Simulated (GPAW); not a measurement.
# A W chain with two B atoms in line: transmission at several levels, part 2 of 2

Aim: T(E), conductance and thermopower of a W chain with two B atoms in line, and what cheaper settings cost in accuracy.

GPAW 26.7.0; GPAW LCAO, PAW setups; Landauer transmission from Green's functions with principal layers (ASE), zero bias.

So far, transmission at the Fermi level (one spin): step 2 (GPAW, dzp, PBE, GPAW) 2.25; step 3 (basis szp(dzp), PBE, GPAW) 2.21; step 4 (basis sz(dzp), PBE, GPAW) 2.21; step 5 (LDA) 2.24.

## Step 8: Grid spacing 0.3

The real-space grid carries density and potential; a coarse one breaks translation symmetry along the lead and scatters electrons that should pass.

This step: GPAW LCAO, PAW setups; Landauer transmission from Green's functions with principal layers (ASE), zero bias (GPAW 26.7.0).

File run.py:

```python
import json
import numpy as np
from ase import Atoms
from ase.transport.calculators import TransportCalculator
from gpaw import GPAW, FermiDirac
from gpaw.lcao.tools import get_lcao_hamiltonian
from scipy.linalg import eigh

# The junction with lead layers at both ends, along the third cell vector
device = Atoms(
    ['W', 'W', 'W', 'W', 'W', 'W', 'W', 'B', 'B', 'W', 'W', 'W', 'W', 'W', 'W', 'W'],
    positions=[
        [4.50000, 4.50000, 1.12500],
        [4.50000, 4.50000, 3.37500],
        [4.50000, 4.50000, 5.62500],
        [4.50000, 4.50000, 7.87500],
        [4.50000, 4.50000, 10.12500],
        [4.50000, 4.50000, 12.37500],
        [4.50000, 4.50000, 14.62500],
        [4.50000, 4.50000, 16.49620],
        [4.50000, 4.50000, 18.04620],
        [4.50000, 4.50000, 19.91740],
        [4.50000, 4.50000, 22.16740],
        [4.50000, 4.50000, 24.41740],
        [4.50000, 4.50000, 26.66740],
        [4.50000, 4.50000, 28.91740],
        [4.50000, 4.50000, 31.16740],
        [4.50000, 4.50000, 33.41740]],
    cell=[[9.0, 0.0, 0.0], [0.0, 9.0, 0.0], [0.0, 0.0, 34.5424]],
    pbc=True)

# One principal layer of the lead: the first 5 atoms of the device
lead = Atoms(
    ['W', 'W', 'W', 'W', 'W'],
    positions=[
        [4.50000, 4.50000, 1.12500],
        [4.50000, 4.50000, 3.37500],
        [4.50000, 4.50000, 5.62500],
        [4.50000, 4.50000, 7.87500],
        [4.50000, 4.50000, 10.12500]],
    cell=[[9.0, 0.0, 0.0], [0.0, 9.0, 0.0], [0.0, 0.0, 11.25]],
    pbc=True)

settings = dict(mode='lcao', basis='dzp', xc='PBE', h=0.3,
                occupations=FermiDirac(0.1), maxiter=250,
                mixer=dict(beta=0.1, nmaxold=8, weight=100.0),
                convergence=dict(density=0.0001))
energies = np.arange(-2, 2 + 1e-9, 0.05)
eta = 0.0001
n1, n2 = 1, 1
# k and -k transmit alike, so half of the mesh across the current serves
mesh = [(i, j) for i in range(n1) for j in range(n2) if (i, j) <= (-i % n1, -j % n2)]
weights = np.array([1 if (i, j) == (-i % n1, -j % n2) else 2 for i, j in mesh]) / (n1 * n2)

# [... helper functions left out ...]
fermi_lead = ground_state(lead, (1, 1, 10), 'lead.txt')
fermi_device = ground_state(device, (1, 1, 3), 'device.txt')
# [... loop over the mesh left out, but for ...]
        # Shift the lead onto the potential of the device's first layer
        shift = ((H[:, 0, 0] - H0[:, 0, 0]) / S0[0, 0]).real.mean()
# [...]
kT = 8.617333e-5 * 200
bias = [0.1, 0.2, 0.5, 1.0, 1.5, 2.0]
# [... integrals and printing left out ...]
```

Command:

```sh
$ OMP_NUM_THREADS=1 OPENBLAS_NUM_THREADS=1 python run.py
```

Log:

```text
basis functions: device 432, principal layer 145
Fermi level: lead -2.6589 eV, device -2.8278 eV; lead shifted by -0.0125 eV
largest coupling past the next layer 7.88e-06 eV, largest misfit of the first layer 0.106 eV
  E-E_F (eV)   T (one spin)  [channel counts left out]
    -2.000    8.4957e-01
    -1.950    8.6808e-01
    -1.900    8.8662e-01
    -1.850    9.0577e-01
    -1.800    9.2578e-01
    -1.750    9.5225e-01
    -1.700    9.8092e-01
    -1.650    1.0007e+00
    -1.600    1.0313e+00
    -1.550    1.0651e+00
    -1.500    1.1025e+00
    -1.450    1.1436e+00
    -1.400    1.1884e+00
    -1.350    1.2364e+00
    -1.300    1.2941e+00
    -1.250    1.3471e+00
[...]
1.650    1.2699e+00
     1.700    1.5931e-01
     1.750    1.5491e-01
     1.800    1.5111e-01
     1.850    1.4732e-01
     1.900    1.4355e-01
     1.950    1.3976e-01
     2.000    1.3594e-01
conductance at 200 K: 2.2558 G0 a cell; thermopower -0.2278 uV/K
current from the zero-bias T(E) at 0.1 V: 17.477 uA
current from the zero-bias T(E) at 0.2 V: 34.944 uA
current from the zero-bias T(E) at 0.5 V: 87.199 uA
current from the zero-bias T(E) at 1.0 V: 173.13 uA
current from the zero-bias T(E) at 1.5 V: 255.96 uA
current from the zero-bias T(E) at 2.0 V: 333.27 uA
```

Run time: 2.8 min. Hardware: 1 thread of Arm Neoverse N1, shared host; peak memory 0.68 GiB.

The run finished with changed settings (h = 0.3); it serves as a test.

The two runs compared:

```csv
quantity,this run,sound run,difference
conductance (G₀),2.2558,2.2491,0.00676
largest coupling past the next principal layer (eV),7.883e-6,7.883e-6,1.9e-10
largest misfit of the first principal layer (eV),0.10631,0.10952,-0.00321
shift that aligns the lead (eV),-0.012530,-0.011815,-7.1e-4
transmission at the Fermi level (one spin),2.2562,2.2494,0.00676
```

## Step 9: Another change of settings

A last run, with other settings again.

Edit run.py of step 8 so:

```diff
@@ -31,16 +31,13 @@
 
-# One principal layer of the lead: the first 5 atoms of the device
+# One principal layer of the lead: the first 2 atoms of the device
 lead = Atoms(
-    ['W', 'W', 'W', 'W', 'W'],
+    ['W', 'W'],
     positions=[
         [4.50000, 4.50000, 1.12500],
-        [4.50000, 4.50000, 3.37500],
-        [4.50000, 4.50000, 5.62500],
-        [4.50000, 4.50000, 7.87500],
-        [4.50000, 4.50000, 10.12500]],
-    cell=[[9.0, 0.0, 0.0], [0.0, 9.0, 0.0], [0.0, 0.0, 11.25]],
+        [4.50000, 4.50000, 3.37500]],
+    cell=[[9.0, 0.0, 0.0], [0.0, 9.0, 0.0], [0.0, 0.0, 4.5]],
     pbc=True)
 
-settings = dict(mode='lcao', basis='dzp', xc='PBE', h=0.3,
-                occupations=FermiDirac(0.1), maxiter=250,
+settings = dict(mode='lcao', basis='dzp', xc='PBE', h=0.2,
+                occupations=FermiDirac(0.1), maxiter=60,
                 mixer=dict(beta=0.1, nmaxold=8, weight=100.0),
```

Log:

```text
LinAlgError: The leading minor of order 36 of B is not positive definite. The factorization of B could not be completed and no eigenvalues or eigenvectors were computed.
```

Elapsed: 3.8 min, on 1 thread; peak memory 1.3 GiB.

The run ended with an error.

The program's message: “LinAlgError: The leading minor of order 36 of B is not positive definite. The factorization of B could not be completed and no eigenvalues or eigenvectors were computed.”

The change that led to it: n_lead = 2 and period = 4.5.

## Step 10: Outcome

```
conductance                                        : 2.25 G₀
transmission at the Fermi level, mean of the spins : 2.25
```

What this shows: In the dzp basis the junction conducts 2.25 G₀ at 200 K, with T = 2.25 a spin at the Fermi level; the sz basis reaches that conductance within 10 %. At the Fermi level the three most open eigenchannels pass 0.98, 0.98 and 0.29. Measured against the first run (dzp), the nearest curve is that of szp (r.m.s. 0.086) and the farthest that of dzp-LDA (0.21). Over the compared runs wall time goes from 141 s (sz) to 305 s (dzp), on a shared host. The geometry was built from estimated bond lengths and not relaxed, so the numbers describe this model structure. The run had no spin polarisation, so a magnetic state, which chains and small molecules with open shells often have, wasn't tested. Spin-orbit coupling is left out, which matters for the heavy atoms here. An evenly spaced straight chain is an idealisation: free chains tend to dimerise, zigzag or, where a band edge lies near the Fermi level, turn magnetic. The currents use the zero-bias T(E) throughout, which holds only while the bias is small against the distance to the nearest feature. The thermopower isn't quoted: it samples T(E) farther from the Fermi level than the conductance does, and the energy grid wasn't tested for it.

[Logs are printed without paths, hosts, clocks, repeated set-up lines and the standing remarks that a program may print on its own settings, such as how far it seeks lower states.]

[Hosts, paths, dates, database ids (printed as entryN), source tags and the programs' standing remarks are cut or masked in the printed files.]
